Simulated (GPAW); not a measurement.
# Settings that the conductance of a Cu chain with one bond drawn out by 0.6 Å needs, part 3 of 3

Wanted: a convergence study of zero-bias transport through a Cu chain with one bond drawn out by 0.6 Å, with run times.

GPAW 26.7.0; GPAW LCAO, PAW setups; Landauer transmission from Green's functions with principal layers (ASE), zero bias.

So far, conductance (G₀): step 2 (the reference run) 0.984; step 13 (energies [-3, 3, 0.2] eV) 1.05; step 14 (energies [-3, 3, 0.1] eV) 0.963; step 15 (energies [-3, 3, 0.025] eV) 0.965; step 16 (energies [-3, 3, 0.0125] eV) 0.962.

**19. Periods in a principal layer (continued)**

Not self-consistent under bias; the bias window is split evenly. The current through one cell, from the zero-bias transmission by bias:

```csv
bias (V),"current through one cell, from the zero-bias transmission (μA)"
0.100,7.77
0.200,16.0
0.500,46.0
1.000,105
1.500,157
2.000,204
```

The conductance, 0.993 G₀, lies 0.8 % above that of the base run. Couplings past the next layer reach 0.0072 eV, small for the conductance, though enough to leave ripples in T(E); the matrix elements of the cell's first layer differ from the bulk lead's by up to 0.011 eV. That layer keeps its own values in the calculation, and only beyond it is the lead taken as perfect.

**20. Periods in a principal layer**

The input, run.py:

```python
import json
import numpy as np
from ase import Atoms
from ase.transport.calculators import TransportCalculator
from gpaw import GPAW, FermiDirac
from gpaw.lcao.tools import get_lcao_hamiltonian
from scipy.linalg import eigh

# The junction with lead layers at both ends, along the third cell vector
device = Atoms(
    ['Cu', 'Cu', 'Cu', 'Cu', 'Cu', 'Cu', 'Cu', 'Cu', 'Cu', 'Cu'],
    positions=[
        [4.50000, 4.50000, 1.15000],
        [4.50000, 4.50000, 3.45000],
        [4.50000, 4.50000, 5.75000],
        [4.50000, 4.50000, 8.05000],
        [4.50000, 4.50000, 10.35000],
        [4.50000, 4.50000, 13.25000],
        [4.50000, 4.50000, 15.55000],
        [4.50000, 4.50000, 17.85000],
        [4.50000, 4.50000, 20.15000],
        [4.50000, 4.50000, 22.45000]],
    cell=[[9.0, 0.0, 0.0], [0.0, 9.0, 0.0], [0.0, 0.0, 23.6]],
    pbc=True)

# One principal layer of the lead: the first 4 atoms of the device
lead = Atoms(
    ['Cu', 'Cu', 'Cu', 'Cu'],
    positions=[
        [4.50000, 4.50000, 1.15000],
        [4.50000, 4.50000, 3.45000],
        [4.50000, 4.50000, 5.75000],
        [4.50000, 4.50000, 8.05000]],
    cell=[[9.0, 0.0, 0.0], [0.0, 9.0, 0.0], [0.0, 0.0, 9.2]],
    pbc=True)

settings = dict(mode='lcao', basis='dzp', xc='PBE', h=0.2,
                occupations=FermiDirac(0.1), maxiter=250,
                mixer=dict(beta=0.1, nmaxold=8, weight=100.0),
                convergence=dict(density=0.0001))
energies = np.arange(-3, 3 + 1e-9, 0.075)
eta = 0.0001
n1, n2 = 1, 1
# k and -k transmit alike, so half of the mesh across the current serves
mesh = [(i, j) for i in range(n1) for j in range(n2) if (i, j) <= (-i % n1, -j % n2)]
weights = np.array([1 if (i, j) == (-i % n1, -j % n2) else 2 for i, j in mesh]) / (n1 * n2)

# [... helper functions left out ...]
fermi_lead = ground_state(lead, (1, 1, 12), 'lead.txt')
fermi_device = ground_state(device, (1, 1, 3), 'device.txt')
# [... loop over the mesh left out, but for ...]
        # Shift the lead onto the potential of the device's first layer
        shift = ((H[:, 0, 0] - H0[:, 0, 0]) / S0[0, 0]).real.mean()
# [...]
kT = 8.617333e-5 * 500
bias = [0.1, 0.2, 0.5, 1.0, 1.5, 2.0]
# [... integrals and printing left out ...]
```

Started as:

```
$ OMP_NUM_THREADS=1 OPENBLAS_NUM_THREADS=1 python run.py
```

It took 32 s on 1 thread of Arm Neoverse V2, shared host; peak memory 0.8 GiB.

One spin. Transmission, zone mean against energy, zero at the Fermi level:

```
energy (eV)  transmission, zone mean
      -3.00                    0.181
      -2.85                    0.242
      -2.70                    0.308
      -2.55                    0.375
      -2.33                    0.471
      -2.17                    0.526
      -2.02                    0.572
      -1.88                    0.610
      -1.73                    0.643
      -1.57                    0.704
      -1.35                    0.843
      -1.20                     1.03
      -1.05                     1.20
      -0.90                     1.41
      -0.75                     1.60
      -0.60                     1.81
      -0.38                     2.17
      -0.30                     2.30
      -0.23                     1.91
      -0.07                    0.926
       0.00                    0.931
       0.07                    0.934
       0.23                    0.939
       0.38                    0.941
       0.60                    0.943
       0.75                    0.944
       0.90                    0.945
       1.05                    0.946
       1.20                    0.947
       1.35                    0.948
       1.57                    0.950
       1.73                    0.952
       1.88                    0.954
       2.02                    0.957
       2.17                    0.959
       2.33                    0.961
       2.55                    0.964
       2.70                    0.965
       2.85                    0.966
       3.00                    0.967
```

The conductance equals that of the base run to 0.2 %. Couplings past the next layer reach 1.3e-15 eV, small enough to drop; the matrix elements of the cell's first layer differ from the bulk lead's by up to 0.049 eV. That layer keeps its own values in the calculation, and only beyond it is the lead taken as perfect.

**21. Convergence in the periods in a principal layer**

This step: convergence of the conductance (GPAW 26.7.0).

The conductance by periods in a principal layer:

| periods in a principal layer | conductance (G₀) |
| --- | --- |
| 2.000 | 0.993 |
| 3.000 | 0.984 |
| 4.000 | 0.985 |

**22. Outcome**

| Property | Result |
| --- | --- |
| conductance at the base settings | 0.984 G₀ |
| range over the lead periods between scatterer and principal layer (0 to 6) | 0.959 to 0.984 G₀ |
| range over the smearing (0.01 to 0.4 eV) | 0.928 to 1.64 G₀ |
| range over the energy step (0.0125 to 0.2 eV) | 0.962 to 1.05 G₀ |
| range over the periods in a principal layer (2 to 4) | 0.984 to 0.993 G₀ |

**Reading.** At the base settings the conductance, averaged at 500 K, is 0.984 G₀. In the lead periods between scatterer and principal layer, no value tried moves the conductance by 3 %. The smearing of the SCF moves the conductance between 0.928 and 1.64 G₀; a narrow width also needs more k-points. In the energy step, 0.1 eV already gives the conductance within 3 % of the finest value tried; currents at finite bias may need more. In the periods in a principal layer, no value tried moves the conductance by 3 %. Over the ranges tried, the smearing moves it most, counted as a ratio. The geometry was built from estimated bond lengths and not relaxed, so the numbers describe this model structure. An evenly spaced straight chain is an idealisation: free chains tend to dimerise, zigzag or, where a band edge lies near the Fermi level, turn magnetic. The currents use the zero-bias T(E) throughout, which holds only while the bias is small against the distance to the nearest feature. Within about eight thermal energies of the Fermi level ln T(E) bends sharply from one computed energy to the next, or the lead's channel count changes, so the thermal averages, above all the thermopower, rest on an interpolation that may be rough.

[Logs are printed without paths, hosts, clocks, repeated set-up lines and the standing remarks that a program may print on its own settings, such as how far it seeks lower states.]

[Hosts, paths, dates, database ids (printed as entryN), source tags and the programs' standing remarks are cut or masked in the printed files.]
